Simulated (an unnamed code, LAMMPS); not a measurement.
# Liquid HfO2 at 3173 K (129 atoms): from LDA to hybrid functionals, part 2 of 2

Aim: see how levels and forces of liquid HfO2 at 3173 K (129 atoms) change from semilocal to hybrid functionals, and at what cost.

unnamed code; Kohn-Sham DFT, PBE, PAW (set soft_2), plane waves.

The cell: 43 Hf and 86 O. The starting topology of bonds comes from the classical model. Sampling is at Γ alone, for a cell whose shortest periodic width is 12 Å. Spin–orbit coupling is left out.

So far. Step 10 (Another try, on a changed input): The fault in the input: too few bands (scf.n_extra_bands = 0, scf.occupations.method = "fermi_dirac" and scf.occupations.width = 0.3). The fix is to take out scf.n_extra_bands. Step 11 (With accuracy = "medium" and hamiltonian.xc = "lda"): Forces differ from the reference by 184 meV/Å r.m.s., 13 % of their size; the pressure by -9.7 GPa and the gap by -0.10 eV.

## Step 13: What the reference run shows

The comparisons rest on this run, so its electronic structure is set out here.

Neighbours are counted within 2.82 Å (O-Hf).

Length of the force by element and coordination:

```
element  coordination  atoms  mean length of the force (eV/Å)  spread  least  most
     Hf           all     43                             2.62    1.29  0.419  7.06
     Hf             5     11                             2.83   0.983   1.52  4.52
     Hf             6     27                             2.67    1.35  0.419  7.06
     Hf             7      5                             1.88    1.25  0.760  4.23
      O           all     86                             2.11   0.981  0.280  5.19
      O             2     17                             2.33    1.11  0.785  4.40
      O             3     59                             2.07   0.957  0.280  5.19
      O             4      9                             1.97   0.847  0.609  3.79
      O             5      1                             1.59       0   1.59  1.59
```

Löwdin charges by element and coordination (they lack the spilled electrons, 0.037 e an atom on average):

```
element  coordination  atoms  mean charge (e)  spread   least    most
     Hf           all     43             1.46  0.0644    1.31    1.58
     Hf             5     11             1.48  0.0716    1.31    1.56
     Hf             6     27             1.45  0.0604    1.33    1.58
     Hf             7      5             1.47  0.0582    1.38    1.53
      O           all     86           -0.676  0.0425  -0.776  -0.587
      O             2     17           -0.675  0.0424  -0.761  -0.598
      O             3     59           -0.675  0.0441  -0.776  -0.587
      O             4      9           -0.687  0.0263  -0.743  -0.636
      O             5      1           -0.731       0  -0.731  -0.731
```

Density of states as counts of states in windows of 1 eV (from the Fermi level), total and the larger projections:

```
from (eV)  to (eV)  total   O p  Hf d   O s   Hf f
      -18      -17   56.3   0.2   5.1  47.8    0.4
      -17      -16   21.5   0.1   1.8  18.5    0.2
      -16      -15    0.0   0.0   0.0   0.0    0.0
      -15      -14    2.1   0.0   0.0   0.0    2.1
      -14      -13  274.3   0.5   0.1   0.4  273.3
      -13      -12  247.2   0.8   0.1   0.4  245.8
      -12      -11   78.4   0.3   0.0   0.1   77.8
      -11       -8    0.0   0.0   0.0   0.0    0.0
       -8       -7    4.2   3.0   0.9   0.0    0.0
       -7       -6   58.9  41.5  12.7   0.5    0.2
       -6       -5  102.6  75.4  22.0   0.8    0.3
       -5       -4  105.3  83.3  16.8   1.0    0.3
       -4       -3  108.6  92.1  12.0   0.9    0.3
       -3       -2   93.7  83.9   6.8   0.7    0.2
       -2       -1   39.0  35.4   2.5   0.3    0.1
       -1        0    3.7   3.4   0.2   0.0    0.0
        0        1    2.1   0.3   1.2   0.1    0.0
        1        2   36.7   4.4  28.2   0.8    0.0
        2        3   79.6   9.5  62.3   1.7    0.0
        3        4   91.0  12.8  67.1   2.8    0.0
        4        5   89.0  14.3  59.9   4.0    0.0
```

The curve was stored every 0.100 eV, coarse against its broadening of 0.08 eV, so these counts are rough.

Between -26 and -18 eV lie 94 more states.

The stored curve holds about 1290 of the 1634 electrons; the rest, give or take the few that broadening carries across the Fermi level, lie in deeper levels below its range.

The levels nearest the highest filled one (over half full), pooled over k-points and spins:

```
level less the highest filled one (eV)  occupation
                                -0.614           2
                                -0.593           2
                                -0.538           2
                                -0.465           2
                                -0.179           2
                                     0           2
                                  1.61           0
                                  1.87           0
                                  2.03           0
                                  2.05           0
                                  2.13           0
                                  2.23           0
```

Valence density in the bc plane at fractional x = 0.269, with atoms of Hf and O within 0.2 Å of it. It is the smooth field of the valence electrons, not physical close to the nuclei.

Ten steps, logarithmic in the rise over the least value, from '0' (0 e/Å³) to '9' (29 e/Å³), each cell a mean:
```
67631110000000158986211222221112334
99851000000000025663100000000000126
78741000000000001111000000000000015
33310000000000000000000000000000001
10000000000000001100000000001000011
00000011000000122210000000245421111
00000234310000123311000001489852000
00001366521000011110012212589852000
00001345420000000000122221245521000
00002332100000000001232210012221000
00136774100000000013677410013564200
00148996200000000015899620014664200
11136764100000000013687420012332100
34322221000000001222232111000000001
56531000000000013564210111000000012
45420000000000013565311100000000012
22110000011100001333233210111100112
52100000122210000001245421244311467
74100000111100000000134322355423699
63111124553100001100011111233212578
21111257985200001100000000111101233
00001147885211101100000011111112321
10011123442111113432001124542135652
21112211111111147875212234542235653
```
Columns run along b (12.3 Å), rows up along c (12.3 Å). Atoms in or near the plane, at fractional coordinates: Hf at (0.61, 0.51), Hf at (0.50, 0.98), Hf at (0.81, 0.70), Hf at (0.15, 0.52), Hf at (0.03, 0.92), Hf at (0.97, 0.21), O at (0.92, 0.03), O at (0.20, 0.67), O at (0.04, 0.38), O at (0.85, 0.53), O at (0.52, 0.36).

Electrostatic potential energy in the bc plane at fractional x = 0.269, with atoms of Hf and O within 0.2 Å of it. With pseudopotentials it is smooth inside the atoms' cores, unlike the true potential.

Ten even steps from '0' (-30 eV) to '9' (17 eV), each cell a mean:
```
10147899999998620001588876567897664
01026899999998752114789988888999851
00037899999999887678899999999999862
54578999999999999999999999999999987
88889999999999999999999998877789999
99999999999999998899999987532357999
99999965799999987799999986200016899
99999600289999999999998887200016899
99999732599999999999887888632357899
99876567899999999987656788887778999
98741003689999999874100368995115999
98620001589999999862010158995003899
99751013689999999874100368999768999
75677667899998999877655789999999999
10169999999988887203788899999999998
42489999999999996102787889999999998
78999999999999999767754578999998766
25899999999999999998521257855786310
03789988888999999998643468621585000
14789863235899999999877788877886200
67898730002689999999998888889998654
89998730002689998888999877667897778
88999874346899875446788864235761028
76788888889998730002688753225761026
```
Columns run along b (12.3 Å; values clipped at the 3rd and 97th percentile), rows up along c (12.3 Å). Atoms in or near the plane, at fractional coordinates: Hf at (0.61, 0.51), Hf at (0.50, 0.98), Hf at (0.81, 0.70), Hf at (0.15, 0.52), Hf at (0.03, 0.92), Hf at (0.97, 0.21), O at (0.92, 0.03), O at (0.20, 0.67), O at (0.04, 0.38), O at (0.85, 0.53), O at (0.52, 0.36).

Mean Löwdin charges: Hf +1.46, O -0.68 e. The largest share in the top eV of filled states is O p (92 % of the projected weight), and in the lowest eV of empty states Hf d (76 % of the projected weight).

## Step 14: Distances and neighbours

These statistics describe the geometry on which the runs were made.

Density 8.15 g/cm³, 14.29 Å³ an atom.

Pair distribution functions g(r), in bins of 0.1 Å:

```
r (Å)  total   O-O  O-Hf  Hf-Hf
 1.75   0.00  0.00  0.00   0.00
 1.85   0.30  0.00  0.68   0.00
 1.95   1.43  0.00  3.21   0.00
 2.05   1.80  0.00  4.04   0.00
 2.15   2.71  0.08  6.01   0.00
 2.25   1.39  0.00  3.14   0.00
 2.35   0.86  0.14  1.79   0.00
 2.45   0.53  0.40  0.80   0.00
 2.55   1.22  2.13  0.61   0.00
 2.65   0.98  1.85  0.34   0.00
 2.75   1.01  1.79  0.47   0.00
 2.85   1.13  2.20  0.34   0.00
 2.95   0.89  1.46  0.55   0.00
 3.05   0.96  1.57  0.51   0.34
 3.15   1.08  1.84  0.40   0.80
 3.25   0.98  1.54  0.41   1.05
 3.35   1.00  1.45  0.35   1.83
 3.45   0.85  0.73  0.43   3.04
 3.55   0.98  1.20  0.38   2.53
 3.65   0.87  0.77  0.51   2.72
 3.75   0.83  0.74  0.68   1.81
 3.85   0.92  0.80  0.77   1.93
 3.95   0.96  0.69  1.09   1.53
 4.05   0.97  0.87  0.92   1.55
 4.15   1.01  0.95  1.10   0.92
 4.25   1.08  0.92  1.28   0.96
 4.35   1.01  0.84  1.18   1.01
 4.45   1.01  0.90  1.14   0.88
 4.55   1.16  0.86  1.60   0.54
 4.65   1.17  0.57  1.83   0.95
 4.75   0.98  0.61  1.48   0.42
 4.85   1.11  1.00  1.40   0.41
 4.95   0.87  0.81  1.02   0.52
 5.05   1.01  1.04  1.06   0.68
 5.15   0.90  0.97  0.85   0.84
 5.25   1.16  1.16  1.25   0.75
 5.35   0.95  1.07  0.90   0.66
 5.45   1.06  1.19  0.95   1.01
 5.55   1.16  1.25  1.07   1.19
 5.65   0.98  1.07  0.93   0.84
 5.75   0.97  1.08  0.83   1.10
 5.85   0.94  1.15  0.72   1.02
 5.95   1.03  1.17  0.95   0.81
 6.05   0.90  1.02  0.76   0.95
```

Bonds by pair of elements; cutoffs follow the first minimum of g(r), held within bounds set by covalent radii, and pairs that aren't listed don't count as bonded:

```
pair A-B  cutoff (Å)  bonds  mean length (Å)  spread (Å)  shortest (Å)  B about A  A about B
    O-Hf        2.82    252             2.20       0.202          1.85       2.93       5.86
```

How many atoms have how many bonded neighbours:

```
element  mean   2   3  4   5   6  7
     Hf  5.86   0   0  0  11  27  5
      O  2.93  17  59  9   1   0  0
```

First main peaks of g(r), for some of the pairs, lie near 2.1 Å (O-Hf) and 3.5 Å (Hf-Hf). Counting bonds as in the table, 63 % of Hf atoms have 6 and 69 % of O atoms have 3 bonded neighbours.

Local excerpt of 8 atoms (numbers count through the whole input) about O84, which has 2 bonded neighbours where the commonest count for O is 3; x, y, z are measured from there.

```
atom      x      y      z  distance (Å)  bonds  Löwdin charge (e)     Fx     Fy  Fz (eV/Å)
 O84   0.00   0.00   0.00          0.00      2              -0.67   2.47  -0.79      -1.96
Hf20   0.27  -1.93  -0.81          2.11      6               1.48   2.40   0.00       2.35
Hf30   0.84   1.05  -1.72          2.18      6               1.41  -0.71   0.34       1.70
O108  -1.63  -1.55  -0.93          2.43      3              -0.59  -2.00  -0.27      -0.29
O106  -1.26   1.43  -1.64          2.51      4              -0.67  -0.60   1.34      -1.34
 O89   2.08  -0.67  -1.57          2.69      4              -0.68   0.61  -0.76       0.82
 O55   2.21  -0.17   1.54          2.70      2              -0.62  -0.25  -0.35       0.72
Hf14   0.95   0.43   2.91          3.09      5               1.55   1.86  -0.90      -1.98
```

The column of bonds counts only the pairs O-Hf within 2.82 Å; other neighbours, such as metal atoms beside each other in a compound, aren't counted, and periodic images can show an atom twice.

## Step 15: What came out

```
free energy per atom                             : -5620.0206 eV/atom
pressure                                         : -9.186 GPa
r.m.s. force component                           : 1.464 eV/Å
gap (highest filled to lowest empty level) : 1.61 eV
wall time of the 8 DFT runs                      : 7.5 min
```

In order of size, the gap is 1.51 eV (LDA), 1.56 eV (PBEsol), 1.61 eV (PBE), 1.97 eV (r2SCAN), 2.94 eV (HSE06), 3.27 eV (B3LYP) and 3.69 eV (PBE0). Among the changes of functional, dispersion, potentials or spin set against this reference that can be judged, functional LDA moves the forces most, by 184 meV/Å r.m.s. (13 %). Left aside here: accuracy = "medium" and hamiltonian.xc = "lda" (184 meV/Å). The gap changes by +1.33 eV with HSE06.

Between filled and empty levels lie 1.61 eV (at Γ alone); a semilocal functional tends to put such gaps too low. In a disordered cell it changes from sample to sample and from frame to frame. Counting bonds as in the table, 63 % of Hf atoms have 6 and 69 % of O atoms have 3 bonded neighbours.

Caveats: The force components of 1.5 eV/Å r.m.s. hold both thermal displacement and the mismatch between the potential that made the cell and DFT. The pressure of -9.2 GPa is that of one thermal frame, in which the classical model's bond lengths enter as well as the volume, without the kinetic term.

Calculation beside experiment:

```
              quantity  measured  this cell  difference                      method of the measurement
 nearest Hf–O distance    2.05 Å     2.12 Å      +3.4 %                              X-ray diffraction
nearest Hf–Hf distance    3.67 Å     3.53 Å      -3.8 %                              X-ray diffraction
  number of O about Hf         7       5.86     -16.3 %  X-ray diffraction, two-Gaussian fit to T_X(r)
```

The cell differs from the measured distances by up to 3.8 % and neighbour counts by up to 16.3 %. Distances of this cell are positions of the first main peak of g(r), or bond means where the peak is narrow; means over all bonds within a cutoff lie farther out for broad shells. The network comes from the model that made the cell; DFT did not move the atoms, so distances and counts test that model. Our coordination numbers hang on a cutoff, and experiments count neighbours in their own ways.

Wall times in the study that this comes from, which may hold more runs than are used here (HfO2, 129 atoms), on shared hosts:

| program | run | level | k-mesh | cutoff | hardware | runs | wall time |
| --- | --- | --- | --- | --- | --- | --- | --- |
| unnamed code | SCF and DOS | PBE | 1×1×1 | 420 eV | 1 × NVIDIA H100 80GB HBM3 with 5 threads of AMD EPYC 7R13 (Zen 3) | 1 | 6.1 s |
| unnamed code | SCF and DOS | HSE06 | 1×1×1 | 420 eV | 1 × NVIDIA H100 80GB HBM3 with 5 threads of AMD EPYC 7R13 (Zen 3) | 1 | 2.4 min |
| unnamed code | SCF and DOS | r2SCAN | 1×1×1 | 500 eV | 1 × NVIDIA H100 80GB HBM3 with 5 threads of AMD EPYC 7R13 (Zen 3) | 1 | 7.1 s |
| unnamed code | SCF and DOS | LDA | 1×1×1 | 420 eV | 1 × NVIDIA H100 80GB HBM3 with 5 threads of AMD EPYC 7R13 (Zen 3) | 2 | 4.9 to 6.2 s each |
| unnamed code | SCF and DOS | PBE0 | 1×1×1 | 420 eV | 1 × NVIDIA H100 80GB HBM3 with 5 threads of AMD EPYC 7R13 (Zen 3) | 1 | 2.3 min |
| unnamed code | SCF and DOS | PBEsol | 1×1×1 | 420 eV | 1 × NVIDIA H100 80GB HBM3 with 5 threads of AMD EPYC 7R13 (Zen 3) | 1 | 5.5 s |
| unnamed code | SCF and DOS | B3LYP | 1×1×1 | 420 eV | 1 × NVIDIA H100 80GB HBM3 with 5 threads of AMD EPYC 7R13 (Zen 3) | 1 | 2.3 min |

[Logs are printed without paths, hosts, clocks, repeated set-up lines and the standing remarks that a program may print on its own settings, such as how far it seeks lower states.]

[Hosts, paths, dates, database ids (printed as entryN), source tags and the programs' standing remarks are cut or masked in the printed files.]
